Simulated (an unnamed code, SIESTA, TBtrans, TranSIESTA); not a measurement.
# Al(111) with the stacking steps - + + -: electron transport, part 3 of 4

Which level of theory is enough for the transmission of Al(111) with the stacking steps - + + -? The current runs along the third cell vector; the first and last atoms are layers of the leads.

SIESTA 5.4.2, TranSIESTA 5.4.2, TBtrans 5.4.2 and the unnamed code; PBE, numerical atomic orbitals (DZP), PseudoDojo norm-conserving files converted to PSML; other levels are named step by step (the session's first sound run).

So far, transmission at the Fermi level: step 4 (T(E) at 0 V, case PBE, DZP) 1.05; step 5 (unnamed code, PBE, case plane waves) 1.08. Also open channels of the lead: step 4 1.30.

### 7. Transmission at zero bias, case basis DZ

This step: PBE, numerical atomic orbitals (DZ), PseudoDojo norm-conserving files converted to PSML; open system by non-equilibrium Green functions (TBtrans 5.4.2).

The input, TBT.fdf:

```
TS.Voltage 0 eV
%block TBT.k
  18 0 0 0.0
  0 18 0 0.0
  0 0 1 0.0
%endblock TBT.k
%block TBT.Contour.line
  from -1.02 eV to 1.02 eV
  delta 0.04 eV
  method mid-rule
%endblock TBT.Contour.line
TBT.T.Bulk true
TBT.DOS.Gf true
TBT.T.Eig 0
TBT.Elecs.Eta 0.0001 eV
%include DEV.fdf
```

Launch:

```
> OMP_NUM_THREADS=1 mpirun -n 4 tbtrans TBT.fdf > dz.tbt0.out
```

The program printed:

```text
[set-up: chosen lines alone; mixer, timer, moment and ruler lines and repeats of a warning are left out throughout]
                           *  WELCOME TO TBtrans  *
reinit: Reading from file TBT.fdf
reinit: System Label: DEV
tbt: Number of transport k-points = 164
tbt: Electronic temperature (reference)             =  300.0000 K
tbt: No applied bias
tbt:           >> Electrodes <<
tbt: >> Left
tbt:   Chemical shift                               =    0.000000 eV
tbt:   Electronic temperature                       =  300.000000 K
[...]
Overlap          :  S(20,3916)|@R=2 =   0.00
 Right principal cell is extending out with 54 elements:
    Atom 1 connects with atom 3
    Orbital 4 connects with orbital 20
    Hamiltonian value: |H(4,6044)|@R=-2 =  0.399E-07 eV
    Overlap          :  S(4,6044)|@R=-2 =   0.00
Region (10): [A]-device
  [ 4 -- 13 ]
  [ 1 -- 3 ]
  [ 4 -- 7 ]
  [ 14 -- 16 ]
  [ 10 -- 13 ]
Region (4): [TRI] device region
tbt: Estimated file size of DEV.TBT.nc: 4.190 MB
[...]
Currents (ensure entire Fermi function window):
Left -> Right, V [V] / I [A]:  0.00000     V /  0.00000     A
Left -> Right, V [V] / P [W]:  0.00000     V /  0.00000     W
```

One spin. The transmission by energy, zero at the Fermi level:

```csv
energy (eV),transmission
-1.000,0.954
-0.920,0.951
-0.840,0.990
-0.800,0.987
-0.720,0.947
-0.600,0.969
-0.520,0.936
-0.440,0.935
-0.320,0.995
-0.240,1.01
-0.160,0.978
-0.040,0.995
0.000,0.993
0.040,0.978
0.160,1.06
0.240,1.07
0.320,1.09
0.440,1.13
0.520,1.11
0.600,1.13
0.720,1.11
0.800,1.13
0.920,1.15
1.000,1.19
```

The conductance is 0.991 G0, 6.7 % under that of the case PBE, DZP. Per area that is a resistance of 9.2e-4 Ω µm², or 0.247 fΩ m² once the contact resistance of the lead's 1.353 channels (thermal mean) is taken off.

### 8. Self-consistent junction, 0 V

This step: PBE, numerical atomic orbitals (TZP), PseudoDojo norm-conserving files converted to PSML; open system by non-equilibrium Green functions (TranSIESTA 5.4.2).

Changed here: basis TZP, energy shift 0.002 Ry. A smaller basis is cheaper as a rule and a larger one more complete; the conductance shows what that is worth. The electrode was run again at this level first.

The input, DEV.fdf:

```
SystemLabel DEV
NumberOfAtoms 16
NumberOfSpecies 1
%block ChemicalSpeciesLabel
  1 13 Al
%endblock ChemicalSpeciesLabel
LatticeConstant 1.0 Ang
%block LatticeVectors
  2.856711 0.000000 0.000000
  1.428356 2.473985 0.000000
  0.000000 0.000000 37.319921
%endblock LatticeVectors
AtomicCoordinatesFormat Ang
%block AtomicCoordinatesAndAtomicSpecies
  0.000000 0.000000 1.166248 1
  1.428356 0.824662 3.498743 1
  2.856711 1.649323 5.831238 1
  0.000000 0.000000 8.163733 1
  1.428356 0.824662 10.496228 1
  2.856711 1.649323 12.828723 1
  1.428356 0.824662 15.161218 1
  2.856711 1.649323 17.493713 1
  0.000000 0.000000 19.826208 1
  2.856711 1.649323 22.158703 1
  0.000000 0.000000 24.491198 1
  1.428356 0.824662 26.823694 1
  2.856711 1.649323 29.156189 1
  0.000000 0.000000 31.488684 1
  1.428356 0.824662 33.821179 1
  2.856711 1.649323 36.153674 1
%endblock AtomicCoordinatesAndAtomicSpecies
XC.Functional GGA
XC.Authors PBE
PAO.BasisSize TZP
PAO.EnergyShift 0.002 Ry
PAO.SplitNorm 0.15
Mesh.Cutoff 250 Ry
ElectronicTemperature 300 K
Spin non-polarized
MaxSCFIterations 200
SCF.MustConverge true
SCF.DM.Tolerance 0.002
SCF.H.Tolerance 0.03 eV
TS.SCF.DM.Tolerance 0.0001
TS.SCF.H.Tolerance 2.205e-04 Ry
SCF.Mixer.Method Pulay
SCF.Mixer.Weight 0.05
SCF.Mixer.History 10
WriteMullikenPop 1
%block kgrid.MonkhorstPack
  10 0 0 0.0
  0 10 0 0.0
  0 0 2 0.0
%endblock kgrid.MonkhorstPack
%block TS.Elecs
  Left
  Right
%endblock TS.Elecs
%block TS.Elec.Left
  HS ELEC.TSHS
  DM-init bulk
  chemical-potential Left
  semi-inf-direction -A3
  electrode-position 1
  bulk true
  Eta 0.0001 eV
  Out-of-core true
  tbt.Out-of-core false
%endblock TS.Elec.Left
%block TS.Elec.Right
  HS ELEC.TSHS
  DM-init bulk
  chemical-potential Right
  semi-inf-direction +A3
  electrode-position end -1
  bulk true
  Eta 0.0001 eV
  Out-of-core true
  tbt.Out-of-core false
%endblock TS.Elec.Right
%block TS.ChemPots
  Left
  Right
%endblock TS.ChemPots
%block TS.ChemPot.Left
  mu V/2
  contour.eq
    begin
      C-Left
      T-Left
    end
%endblock TS.ChemPot.Left
%block TS.Contour.C-Left
  part circle
  from -30.0 eV + V/2 to -10 kT + V/2
  points 25
  method g-legendre
%endblock TS.Contour.C-Left
%block TS.Contour.T-Left
  part tail
  from prev to inf
  points 10
  method g-fermi
%endblock TS.Contour.T-Left
%block TS.ChemPot.Right
  mu -V/2
  contour.eq
    begin
      C-Right
      T-Right
    end
%endblock TS.ChemPot.Right
%block TS.Contour.C-Right
  part circle
  from -30.0 eV - V/2 to -10 kT - V/2
  points 25
  method g-legendre
%endblock TS.Contour.C-Right
%block TS.Contour.T-Right
  part tail
  from prev to inf
  points 10
  method g-fermi
%endblock TS.Contour.T-Right
TS.Elecs.Neglect.Principal true
TS.Contours.Eq.Pole 2.5 eV
%block TS.Contours.nEq
  neq
%endblock TS.Contours.nEq
%block TS.Contour.nEq.neq
  part line
  from -|V|/2 - 5 kT to |V|/2 + 5 kT
  delta 0.02 eV
  method mid-rule
%endblock TS.Contour.nEq.neq
Diag.ParallelOverK true
SaveElectrostaticPotential true
DM.UseSaveDM true
SolutionMethod transiesta
TS.Voltage 0 eV
TS.SCF.dQ.Converge false
TS.Contours.nEq.Eta 0.005 eV
```

Launch:

```
> OMP_NUM_THREADS=1 mpirun -n 4 siesta DEV.fdf > long.scf0.out
```

The program printed:

```text
[...]
initatomlists: Number of atoms, orbitals, and projectors:     16   272   288
siesta: k-grid: Number of k-points = 116
ts: Voltage                                         =    0.0000 Volts
Attempting to read DM, EDM from TSDE file... Failed...
Attempting to read DM from file... Failed...
InitMesh: MESH = 24 x 24 x 360 = 207360
[...]
iscf     Eharris(eV)        E_KS(eV)     FreeEng(eV)     dDmax    Ef(eV) dHmax(eV)
[...]
ts-scf:   15     3830.231135     3830.231136     3830.231136  0.000014 -6.274848  0.006610
ts-q:     0.004     8.248    -0.010     8.248    -0.010 -0.308E+02
ts-scf:   16     3830.231138     3830.231139     3830.231139  0.000013 -6.274848  0.006279
ts-q:     0.004     8.248    -0.010     8.248    -0.010 -0.308E+02
ts-scf:   17     3830.231184     3830.231203     3830.231203  0.000254 -6.274848  0.000007
ts-q:     0.004     8.248    -0.010     8.248    -0.010 -0.308E+02
ts-scf:   18     3830.231203     3830.231203     3830.231203  0.000000 -6.274848  0.000007
[...]
SCF Convergence by DM+H criterion
max |DM_out - DM_in|         :     0.0000000061
max |H_out - H_in|      (eV) :     0.0000065809
     Q(TS) - Q(dev)          :   -30.7677270690
SCF cycle converged after 18 iterations
Total charge                  [Q]  :     17.23227
Excess charge                [dQ]  : -3.07677E+01
siesta:         Total =    4025.441326
siesta:         Fermi =      -6.274848
Job completed
```

The run finished with changed settings (basis = "TZP" and shift = 0.002); it serves as a test.

The cycle met its tolerances with 31 electrons missing, so this case is not a sound solution and its transmission is not used. The charge balance is the check that shows it.

Side by side:

| quantity | this run | sound run | difference |
| --- | --- | --- | --- |
| orbitals | 272 | 208 | 64 |
| excess charge of the open region (e) | -30.8 | -0.00129 | -30.8 |

The two runs differ clearly in the excess charge of the open region: -30.8 e against -0.00129 e.

### 9. Transmission at zero bias

This step: PBE, numerical atomic orbitals (TZP), PseudoDojo norm-conserving files converted to PSML; open system by non-equilibrium Green functions (TBtrans 5.4.2).

TBT.fdf is that of step 7.

Launch:

```
> OMP_NUM_THREADS=1 mpirun -n 4 tbtrans TBT.fdf > long.tbt0.out
```

The program printed:

```text
[set-up: chosen lines alone; mixer, timer, moment and ruler lines and repeats of a warning are left out throughout]
                           *  WELCOME TO TBtrans  *
reinit: Reading from file TBT.fdf
reinit: System Label: DEV
tbt: Number of transport k-points = 164
tbt: Electronic temperature (reference)             =  300.0000 K
tbt: No applied bias
tbt:           >> Electrodes <<
tbt: >> Left
tbt:   Chemical shift                               =    0.000000 eV
tbt:   Electronic temperature                       =  300.000000 K
tbt:   Electrode self-energy imaginary Eta          =  0.1000E-03 eV
tbt: >> Right
tbt:   Chemical shift                               =    0.000000 eV
tbt:   Electronic temperature                       =  300.000000 K
tbt:   Electrode self-energy imaginary Eta          =  0.1000E-03 eV
ts:              >> TBtrans contour <<
 Left principal cell is extending out with 1590 elements:
    Atom 3 connects with atom 1
    Orbital 49 connects with orbital 15
    Hamiltonian value: |H(49,8736)|@R=2 =  0.805E-02 eV
    Overlap          :  S(49,8736)|@R=2 =  0.747E-04
 Right principal cell is extending out with 1590 elements:
    Atom 1 connects with atom 3
    Orbital 15 connects with orbital 49
    Hamiltonian value: |H(15,16114)|@R=-2 =  0.805E-02 eV
    Overlap          :  S(15,16114)|@R=-2 =  0.747E-04
Region (10): [A]-device
  [ 4 -- 13 ]
  [ 1 -- 3 ]
  [ 4 -- 7 ]
  [ 14 -- 16 ]
  [ 10 -- 13 ]
Region (3): [TRI] device region
tbt: Estimated file size of DEV.TBT.nc: 8.785 MB
[...]
Currents (ensure entire Fermi function window):
Left -> Right, V [V] / I [A]:  0.00000     V /  0.00000     A
Left -> Right, V [V] / P [W]:  0.00000     V /  0.00000     W
```

The run finished with changed settings (basis = "TZP" and shift = 0.002); it serves as a test.

The cycle met its tolerances with 31 electrons missing, so this case is not a sound solution and its transmission is not used. The charge balance is the check that shows it.

Side by side:

```
                       quantity  this run  sound run  difference
transmission at the Fermi level  9.504e-5     1.0462       -1.05
      open channels of the lead    1.9187     1.2991       0.620
               conductance (G₀)  1.073e-4     1.0622       -1.06
    conductance per area (S/m²)  1.176e11   1.164e15     -1.2e15
```

One result that differs is the transmission at the Fermi level, 9.5e-5 against 1.05.

### 10. Self-consistent junction, 0 V, case functional LDA

This step: LDA, numerical atomic orbitals (DZP), PseudoDojo norm-conserving files converted to PSML; open system by non-equilibrium Green functions (TranSIESTA 5.4.2).

Changed here: functional LDA. The functional moves the levels of the channel against the Fermi level. The electrode was run again at this level first.

Changes to DEV.fdf since step 8:

```diff
@@ -31,6 +31,6 @@
 %endblock AtomicCoordinatesAndAtomicSpecies
-XC.Functional GGA
-XC.Authors PBE
-PAO.BasisSize TZP
-PAO.EnergyShift 0.002 Ry
+XC.Functional LDA
+XC.Authors PW92
+PAO.BasisSize DZP
+PAO.EnergyShift 0.01 Ry
 PAO.SplitNorm 0.15
```

Launch:

```
> OMP_NUM_THREADS=1 mpirun -n 4 siesta DEV.fdf > lda.scf0.out
```

The program printed:

```text
[...]
initatomlists: Number of atoms, orbitals, and projectors:     16   208   288
siesta: k-grid: Number of k-points = 116
ts: Voltage                                         =    0.0000 Volts
Attempting to read DM, EDM from TSDE file... Failed...
Attempting to read DM from file... Failed...
InitMesh: MESH = 24 x 24 x 360 = 207360
[...]
iscf     Eharris(eV)        E_KS(eV)     FreeEng(eV)     dDmax    Ef(eV) dHmax(eV)
[...]
ts-scf:   16    -1227.646960    -1227.653469    -1227.653469  0.000074 -5.024836  0.018326
[...]
ts-scf:   18    -1227.654181    -1227.654858    -1227.654858  0.000053 -5.024836  0.009802
ts-q:    29.035     8.038     0.965     8.038     0.961 -0.893E-03
ts-scf:   19    -1227.658445    -1227.656633    -1227.656633  0.000047 -5.024836  0.000985
[...]
SCF Convergence by DM+H criterion
max |DM_out - DM_in|         :     0.0000466551
max |H_out - H_in|      (eV) :     0.0009848271
     Q(TS) - Q(dev)          :    -0.0008931155
SCF cycle converged after 19 iterations
Total charge                  [Q]  :     47.99911
Excess charge                [dQ]  : -8.93116E-04
siesta:         Total =   -1027.155626
siesta:         Fermi =      -5.024836
Job completed
```

The open region is not held to a fixed charge; it ends 8.9e-4 electron under neutrality, which is small.

### 11. Transmission at zero bias, case functional LDA

This step: LDA, numerical atomic orbitals (DZP), PseudoDojo norm-conserving files converted to PSML; open system by non-equilibrium Green functions (TBtrans 5.4.2).

TBT.fdf is that of step 9.

Launch:

```
> OMP_NUM_THREADS=1 mpirun -n 4 tbtrans TBT.fdf > lda.tbt0.out
```

The program printed:

```text
[set-up: chosen lines alone; mixer, timer, moment and ruler lines and repeats of a warning are left out throughout]
                           *  WELCOME TO TBtrans  *
reinit: Reading from file TBT.fdf
reinit: System Label: DEV
tbt: Number of transport k-points = 164
tbt: Electronic temperature (reference)             =  300.0000 K
tbt: No applied bias
tbt:           >> Electrodes <<
tbt: >> Left
tbt:   Chemical shift                               =    0.000000 eV
tbt:   Electronic temperature                       =  300.000000 K
[...]
Overlap          :  S(37,6368)|@R=2 =   0.00
 Right principal cell is extending out with 384 elements:
    Atom 1 connects with atom 3
    Orbital 11 connects with orbital 37
    Hamiltonian value: |H(11,9826)|@R=-2 =  0.647E-07 eV
    Overlap          :  S(11,9826)|@R=-2 =   0.00
Region (10): [A]-device
  [ 4 -- 13 ]
  [ 1 -- 3 ]
  [ 4 -- 7 ]
  [ 14 -- 16 ]
  [ 10 -- 13 ]
Region (3): [TRI] device region
tbt: Estimated file size of DEV.TBT.nc: 6.743 MB
[...]
Currents (ensure entire Fermi function window):
Left -> Right, V [V] / I [A]:  0.00000     V /  0.00000     A
Left -> Right, V [V] / P [W]:  0.00000     V /  0.00000     W
```

One spin. The transmission by energy, zero at the Fermi level:

energy (eV), transmission and a bar from the least value:
```
   -1.000       1.05 ####
   -0.920       1.06 #####
   -0.880       1.06 ######
   -0.800       1.05 ####
   -0.760       1.08 #########
   -0.720       1.08 ########
   -0.600       1.03 ##
   -0.520       1.02 
   -0.440       1.02 
   -0.320       1.07 #######
   -0.280       1.07 #######
   -0.240       1.05 ####
   -0.160       1.09 #########
   -0.080       1.09 ##########
   -0.040       1.08 #########
    0.000       1.07 ######
    0.040       1.07 #######
    0.160       1.13 ###############
    0.240       1.13 ################
    0.320       1.13 ###############
    0.400       1.18 ######################
    0.440       1.17 ####################
    0.520       1.18 ######################
    0.600       1.19 #######################
    0.720       1.20 #########################
    0.800       1.21 ##########################
    0.920       1.23 #############################
    1.000       1.24 ##############################
```

The conductance is 1.08 G0, 1.3 % over that of the case PBE, DZP. Per area that is a resistance of 8.5e-4 Ω µm², or 0.168 fΩ m² once the contact resistance of the lead's 1.343 channels (thermal mean) is taken off.

### 12. Self-consistent junction, 0 V, case basis TZP

This step: PBE, numerical atomic orbitals (TZP), PseudoDojo norm-conserving files converted to PSML; open system by non-equilibrium Green functions (TranSIESTA 5.4.2).

Changed here: basis TZP. A smaller basis is cheaper as a rule and a larger one more complete; the conductance shows what that is worth. The electrode was run again at this level first.

Changes to DEV.fdf since step 10:

```diff
@@ -31,5 +31,5 @@
 %endblock AtomicCoordinatesAndAtomicSpecies
-XC.Functional LDA
-XC.Authors PW92
-PAO.BasisSize DZP
+XC.Functional GGA
+XC.Authors PBE
+PAO.BasisSize TZP
 PAO.EnergyShift 0.01 Ry
```

Launch:

```
> OMP_NUM_THREADS=1 mpirun -n 4 siesta DEV.fdf > tzp.scf0.out
```

The program printed:

```text
[...]
initatomlists: Number of atoms, orbitals, and projectors:     16   272   288
siesta: k-grid: Number of k-points = 116
ts: Voltage                                         =    0.0000 Volts
Attempting to read DM, EDM from TSDE file... Failed...
Attempting to read DM from file... Failed...
InitMesh: MESH = 24 x 24 x 360 = 207360
[...]
iscf     Eharris(eV)        E_KS(eV)     FreeEng(eV)     dDmax    Ef(eV) dHmax(eV)
[...]
ts-scf:   16    -1200.178224    -1200.162746    -1200.162746  0.000321 -4.874450  0.041130
[...]
ts-scf:   18    -1200.157254    -1200.152908    -1200.152908  0.000055 -4.874450  0.010210
ts-q:    28.991     7.994     1.008     7.994     1.006 -0.120E-02
ts-scf:   19    -1200.154013    -1200.153454    -1200.153454  0.000034 -4.874450  0.001415
[...]
SCF Convergence by DM+H criterion
max |DM_out - DM_in|         :     0.0000341743
max |H_out - H_in|      (eV) :     0.0014151879
     Q(TS) - Q(dev)          :    -0.0011964399
SCF cycle converged after 19 iterations
Total charge                  [Q]  :     47.99880
Excess charge                [dQ]  : -1.19644E-03
siesta:         Total =   -1007.964975
siesta:         Fermi =      -4.874450
Job completed
```

The open region is not held to a fixed charge; it ends 0.0012 electron under neutrality, which is small.

### 13. Transmission at zero bias, case basis TZP

This step: PBE, numerical atomic orbitals (TZP), PseudoDojo norm-conserving files converted to PSML; open system by non-equilibrium Green functions (TBtrans 5.4.2).

TBT.fdf is that of step 11.

Launch:

```
> OMP_NUM_THREADS=1 mpirun -n 4 tbtrans TBT.fdf > tzp.tbt0.out
```

The program printed:

```text
[set-up: chosen lines alone; mixer, timer, moment and ruler lines and repeats of a warning are left out throughout]
                           *  WELCOME TO TBtrans  *
reinit: Reading from file TBT.fdf
reinit: System Label: DEV
tbt: Number of transport k-points = 164
tbt: Electronic temperature (reference)             =  300.0000 K
tbt: No applied bias
tbt:           >> Electrodes <<
tbt: >> Left
tbt:   Chemical shift                               =    0.000000 eV
tbt:   Electronic temperature                       =  300.000000 K
[...]
Overlap          :  S(49,8328)|@R=2 =   0.00
 Right principal cell is extending out with 384 elements:
    Atom 1 connects with atom 3
    Orbital 15 connects with orbital 49
    Hamiltonian value: |H(15,12850)|@R=-2 =  0.108E-06 eV
    Overlap          :  S(15,12850)|@R=-2 =   0.00
Region (10): [A]-device
  [ 4 -- 13 ]
  [ 1 -- 3 ]
  [ 4 -- 7 ]
  [ 14 -- 16 ]
  [ 10 -- 13 ]
Region (3): [TRI] device region
tbt: Estimated file size of DEV.TBT.nc: 8.785 MB
[...]
Currents (ensure entire Fermi function window):
Left -> Right, V [V] / I [A]:  0.00000     V /  0.00000     A
Left -> Right, V [V] / P [W]:  0.00000     V /  0.00000     W
```

One spin. Table of transmission by energy, zero at the Fermi level:

energy (eV), transmission and a bar from the least value:
```
   -1.000       1.06 ######
   -0.960       1.06 ######
   -0.880       1.05 ######
   -0.840       1.03 ###
   -0.800       1.06 #######
   -0.760       1.08 #########
   -0.720       1.07 ########
   -0.680       1.06 #######
   -0.640       1.03 ###
   -0.560       1.01 
   -0.520       1.01 #
   -0.440       1.02 #
   -0.400       1.02 #
   -0.360       1.01 
   -0.280       1.06 #######
   -0.240       1.04 ####
   -0.200       1.04 ####
   -0.120       1.08 #########
   -0.080       1.09 ###########
   -0.040       1.08 #########
    0.000       1.04 ###
    0.040       1.07 ########
    0.080       1.09 ###########
    0.120       1.11 ##############
    0.200       1.12 ###############
    0.240       1.12 ##############
    0.280       1.13 ################
    0.360       1.16 ####################
    0.400       1.17 #####################
    0.440       1.17 #####################
    0.520       1.18 #######################
    0.560       1.19 #######################
    0.640       1.19 ########################
    0.680       1.19 ########################
    0.720       1.17 ######################
    0.760       1.20 #########################
    0.800       1.18 ######################
    0.840       1.22 ###########################
    0.880       1.24 ##############################
    0.960       1.22 ###########################
    1.000       1.24 ##############################
```

The conductance is 1.06 G0, within 0.5 % of that of the case PBE, DZP. Per area that is a resistance of 8.6e-4 Ω µm², or 0.172 fΩ m² once the contact resistance of the lead's 1.330 channels (thermal mean) is taken off.

(Part 3 of 4 ends here.)

[Logs are printed without paths, hosts, clocks, repeated set-up lines and the standing remarks that a program may print on its own settings, such as how far it seeks lower states.]

[Hosts, paths, dates, database ids (printed as entryN), source tags and the programs' standing remarks are cut or masked in the printed files.]

[The hand estimate by Mott's formula is printed only where it lies within 25 % of the full integral.]
